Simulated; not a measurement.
Computed results, one entry a study.

Simulated STM of Ag(332). The cell holds 21 atoms: 21 Ag. Cell: a = 2.892 Å, b = 13.565 Å, c = 25.720 Å, α = 90.0°, β = 90.0°, γ = 90.0°. Vacuum lies along c. The calculation used plane-wave DFT, PBEsol, built-in PAW; Tersoff-Hamann images (and 1 further level or step), with cutoff 420 eV, 20×6×1 k-mesh, Fermi-Dirac occupations, smearing width 0.05 eV, surface Ag(332), biases (-0.1, -0.5, -1, 0.1, 0.5, 1) V, heights (3, 5) Å in one of its runs. The work function is 4.48 eV. The filled states, sample bias -0.1 V, setpoint the mean density at 3 Å are corrugation 1.3 Å, highest over Ag and the filled states, sample bias -0.1 V, setpoint the mean density at 5 Å are corrugation 1.2 Å, highest over Ag. The filled states, sample bias -0.5 V, setpoint the mean density at 3 Å are corrugation 1.4 Å, highest over Ag and the filled states, sample bias -0.5 V, setpoint the mean density at 5 Å are corrugation 1.2 Å, highest over Ag. The filled states, sample bias -1 V, setpoint the mean density at 3 Å are corrugation 1.4 Å, highest over Ag, the filled states, sample bias -1 V, setpoint the mean density at 5 Å are corrugation 1.2 Å, highest over Ag and the empty states, sample bias +0.1 V, setpoint the mean density at 3 Å are corrugation 1.3 Å, highest over Ag. The empty states, sample bias +0.1 V, setpoint the mean density at 5 Å are corrugation 1.1 Å, highest over Ag and the empty states, sample bias +0.5 V, setpoint the mean density at 3 Å are corrugation 1.5 Å, highest over Ag. The empty states, sample bias +0.5 V, setpoint the mean density at 5 Å are corrugation 1.2 Å, highest 0.9 Å off the nearest upper atom (Ag) and the empty states, sample bias +1 V, setpoint the mean density at 3 Å are corrugation 1.5 Å, highest over Ag. The empty states, sample bias +1 V, setpoint the mean density at 5 Å are corrugation 1.3 Å, highest over Ag. It took 4 runs, 16 min in all on 4 threads of Arm Neoverse V2, shared host (the runs of this entry). The bright spots lie over Ag in the filled states and over Ag or, by bias and height, over a point to the side of Ag in the empty states, with corrugations from 1.1 to 1.5 Å. Between 3 and 5 Å the density falls as exp(−2κz) with κ from 1.05 to 1.19 Å⁻¹, so the current drops by a factor of 8.2 to 11 per ångström. The program's warnings: xc potential rough in thin density. Windows of 0.1 eV or less hold few states of the mesh, so their images are sensitive to sampling. The in-plane cell was held at the value typed in, not relaxed. Spin-orbit coupling is left out, which matters for the bands of elements this heavy.

[Hosts, paths, dates, database ids (printed as entryN), source tags and the programs' standing remarks are cut or masked in the printed files.]
